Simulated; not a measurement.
# Which metal contacts puckered GeSe? The Schottky-Mott estimate

If a metal and one layer of puckered GeSe lined up by their vacuum levels alone, the barrier for electrons would be the work function less the affinity, and that for holes the ionisation energy less the work function. What does that give for common contact metals?

How it was computed: unnamed code, plane waves with PAW datasets (the program's set soft_2), PBE. Layers: cell and atoms relaxed with a dispersion term, band edges read against the vacuum level. Here the gap is 1.11 eV, the ionisation energy 4.48 eV and the affinity 3.37 eV. Metals: relaxed slabs of 7 layers at the tabulated experimental lattice constant, Fermi-Dirac smearing of 0.1 eV, Ni with spin. Labels allow 0.1 eV either way.

The runs side by side:

```
   metal  work function (eV)  barrier for electrons (eV)  barrier for holes (eV)           by the rule
Sc(0001)                3.59                        0.22                    0.89     favours electrons
 Al(111)                4.03                        0.66                    0.45         favours holes
Hf(0001)                4.33                        0.96                    0.15         favours holes
Ti(0001)                4.37                        1.00                    0.11         favours holes
 Ag(111)                4.49                        1.12                   −0.01   at the valence edge
 Mo(110)                4.56                        1.19                   −0.08   at the valence edge
 Cu(111)                4.82                        1.45                   −0.34  no barrier for holes
  W(110)                4.84                        1.47                   −0.36  no barrier for holes
Ru(0001)                5.01                        1.64                   −0.53  no barrier for holes
 Ni(111)                5.06                        1.69                   −0.58  no barrier for holes
 Pd(111)                5.24                        1.87                   −0.76  no barrier for holes
 Au(111)                5.27                        1.90                   −0.79  no barrier for holes
 Pt(111)                5.71                        2.34                   −1.23  no barrier for holes
```

**Reading.** By the rule the Fermi level lies over the conduction edge for 0, inside the gap for 4 and under the valence edge for 9 of the 13 metals. The middle of the gap lies 3.93 eV under the vacuum level: metals with a smaller work function favour electrons, those with a larger one holes. Worked for Cu(111): 4.82 − 3.37 = 1.45 eV and 4.48 − 4.82 = −0.34 eV, which add up to the gap, 1.11 eV.

**Limits.** This is the limit without any interaction. A real contact lowers the metal's work function by compressing its electron tail, moves charge and can pin the Fermi level, so barriers at bonded contacts depend far less on the metal; van der Waals contacts come nearer to the rule. The layer is built from a prototype, and its stability was not tested. PBE gaps usually lie under quasiparticle gaps, which makes the two barriers together too small, and a missing barrier can be an artefact of that. Spin-orbit coupling is left out. The table is a selection: not every member that was run is listed.

Measured cost of this study's runs, whether or not they are used above, on shared hosts:

| run | level | formula | atoms | k-mesh | cutoff | hardware | runs | wall time |
| --- | --- | --- | --- | --- | --- | --- | --- | --- |
| cell relaxation | PBE-D3(BJ) | GeSe | 4 | 8×8×1 | 420 eV | 2 threads of AMD EPYC 7R13 (Zen 3) | 1 | 1.9 min |
| SCF, bands and DOS | PBE-D3(BJ) | GeSe | 4 | 10×12×1 | 420 eV | 2 threads of AMD EPYC 7R13 (Zen 3) | 1 | 32 s |
| SCF and bands | PBE-D3(BJ) | GeSe | 4 | 10×12×1 | 420 eV | 2 threads of AMD EPYC 7R13 (Zen 3) | 2 | 33 to 34 s each |
| SCF | PBE | Sc | 7 | 14×14×1 | 420 eV to 1350 eV | 2 threads of Intel Xeon 6975P-C (Granite Rapids) | 3 | 40 s to 3.2 min each |
| SCF | LDA | Sc | 7 | 14×14×1 | 420 eV to 1061.2 eV | 2 threads of Intel Xeon 6975P-C (Granite Rapids) | 2 | 42 s to 3.1 min each |
| SCF | PBEsol | Sc | 7 | 14×14×1 | 420 eV | 2 threads of Intel Xeon 6975P-C (Granite Rapids) | 1 | 42 s |
| SCF | RPBE | Sc | 7 | 14×14×1 | 420 eV | 2 threads of Intel Xeon 6975P-C (Granite Rapids) | 1 | 43 s |
| SCF | r2SCAN | Sc | 7 | 14×14×1 | 500 eV | 2 threads of Intel Xeon 6975P-C (Granite Rapids) | 1 | 67 s |
| relaxation of atoms | PBE | Sc | 7 | 14×14×1 | 420 eV | 2 threads of Intel Xeon 6975P-C (Granite Rapids) | 1 | 50 s |
| SCF | PBE | Al | 7 | 16×16×1 | 420 eV to 570 eV | 2 threads of Arm Neoverse V2 | 3 | 8.6 to 12 s each |
| SCF | LDA | Al | 7 | 16×16×1 | 420 eV to 598.7 eV | 2 threads of Arm Neoverse V2 | 2 | 8.1 to 12 s each |
| SCF | PBEsol | Al | 7 | 16×16×1 | 420 eV | 2 threads of Arm Neoverse V2 | 1 | 7.6 s |
| SCF | RPBE | Al | 7 | 16×16×1 | 420 eV | 2 threads of Arm Neoverse V2 | 1 | 7.6 s |
| SCF | r2SCAN | Al | 7 | 16×16×1 | 500 eV | 2 threads of Arm Neoverse V2 | 1 | 16 s |
| relaxation of atoms | PBE | Al | 7 | 16×16×1 | 420 eV | 2 threads of Arm Neoverse V2 | 1 | 13 s |
| SCF | PBE | Hf | 7 | 15×15×1 | 420 eV to 1230 eV | 4 threads of Intel Xeon 6975P-C (Granite Rapids) | 3 | 51 s to 2.9 min each |
| SCF | LDA | Hf | 7 | 15×15×1 | 420 eV to 789.1 eV | 4 threads of Intel Xeon 6975P-C (Granite Rapids) | 2 | 45 to 48 s each |
| SCF | PBEsol | Hf | 7 | 15×15×1 | 420 eV | 4 threads of Intel Xeon 6975P-C (Granite Rapids) | 1 | 49 s |
| SCF | RPBE | Hf | 7 | 15×15×1 | 420 eV | 4 threads of Intel Xeon 6975P-C (Granite Rapids) | 1 | 49 s |
| SCF | r2SCAN | Hf | 7 | 15×15×1 | 500 eV | 4 threads of Intel Xeon 6975P-C (Granite Rapids) | 1 | 85 s |
| relaxation of atoms | PBE | Hf | 7 | 15×15×1 | 420 eV | 4 threads of Intel Xeon 6975P-C (Granite Rapids) | 1 | 2.8 min |
| SCF | PBE, spin-orbit | Hf | 7 | 15×15×1 | 420 eV | 4 threads of Intel Xeon 6975P-C (Granite Rapids) | 1 | 5.3 min |
| SCF | PBE | Ti | 7 | 16×16×1 | 420 eV to 1230 eV | 2 threads of Arm Neoverse N1 | 3 | 63 s to 7.6 min each |
| SCF | LDA | Ti | 7 | 16×16×1 | 420 eV to 1142.9 eV | 2 threads of Arm Neoverse N1 | 2 | 63 s to 6.5 min each |
| SCF | PBEsol | Ti | 7 | 16×16×1 | 420 eV | 2 threads of Arm Neoverse N1 | 1 | 62 s |
| SCF | RPBE | Ti | 7 | 16×16×1 | 420 eV | 2 threads of Arm Neoverse N1 | 1 | 60 s |
| SCF | r2SCAN | Ti | 7 | 16×16×1 | 500 eV | 2 threads of Arm Neoverse N1 | 1 | 2.1 min |
| relaxation of atoms | PBE | Ti | 7 | 16×16×1 | 420 eV | 2 threads of Arm Neoverse N1 | 1 | 3.1 min |
| SCF | PBE | various | 7 | 16×16×1 to 18×18×1 | 420 eV to 1800 eV | 4 threads of Arm Neoverse N1 | 24 | 37 s to 23 min each |
| SCF | LDA | various | 7 | 16×16×1 to 18×18×1 | 420 eV to 1251.7 eV | 4 threads of Arm Neoverse N1 | 16 | 36 s to 5.9 min each |
| SCF | PBEsol | various | 7 | 16×16×1 to 18×18×1 | 420 eV | 4 threads of Arm Neoverse N1 | 8 | 37 s to 1.7 min each |
| SCF | RPBE | various | 7 | 16×16×1 to 18×18×1 | 420 eV | 4 threads of Arm Neoverse N1 | 8 | 36 s to 1.7 min each |
| SCF | r2SCAN | various | 7 | 16×16×1 to 18×18×1 | 500 eV | 4 threads of Arm Neoverse N1 | 8 | 73 s to 3.1 min each |
| relaxation of atoms | PBE | various | 7 | 16×16×1 to 18×18×1 | 420 eV | 4 threads of Arm Neoverse N1 | 8 | 82 s to 4.4 min each |
| SCF | PBE, spin-orbit | various | 7 | 16×16×1 to 17×17×1 | 420 eV | 4 threads of Arm Neoverse N1 | 7 | 4.8 to 13 min each |
| SCF | PBE, spin-polarised | Ni | 7 | 19×19×1 | 420 eV to 1400 eV | 4 threads of Arm Neoverse N1 | 2 | 2.9 to 15 min each |
| SCF | LDA, spin-polarised | Ni | 7 | 19×19×1 | 420 eV to 1333.4 eV | 4 threads of Arm Neoverse N1 | 2 | 3.7 to 14 min each |
| SCF | PBEsol, spin-polarised | Ni | 7 | 19×19×1 | 420 eV | 4 threads of Arm Neoverse N1 | 1 | 2.9 min |
| SCF | RPBE, spin-polarised | Ni | 7 | 19×19×1 | 420 eV | 4 threads of Arm Neoverse N1 | 1 | 2.8 min |
| SCF | r2SCAN, spin-polarised | Ni | 7 | 19×19×1 | 500 eV | 4 threads of Arm Neoverse N1 | 1 | 34 min |
| relaxation of atoms | PBE, spin-polarised | Ni | 7 | 19×19×1 | 420 eV | 4 threads of Arm Neoverse N1 | 1 | 4.9 min |

[Logs are printed without paths, hosts, clocks, repeated set-up lines and the standing remarks that a program may print on its own settings, such as how far it seeks lower states.]
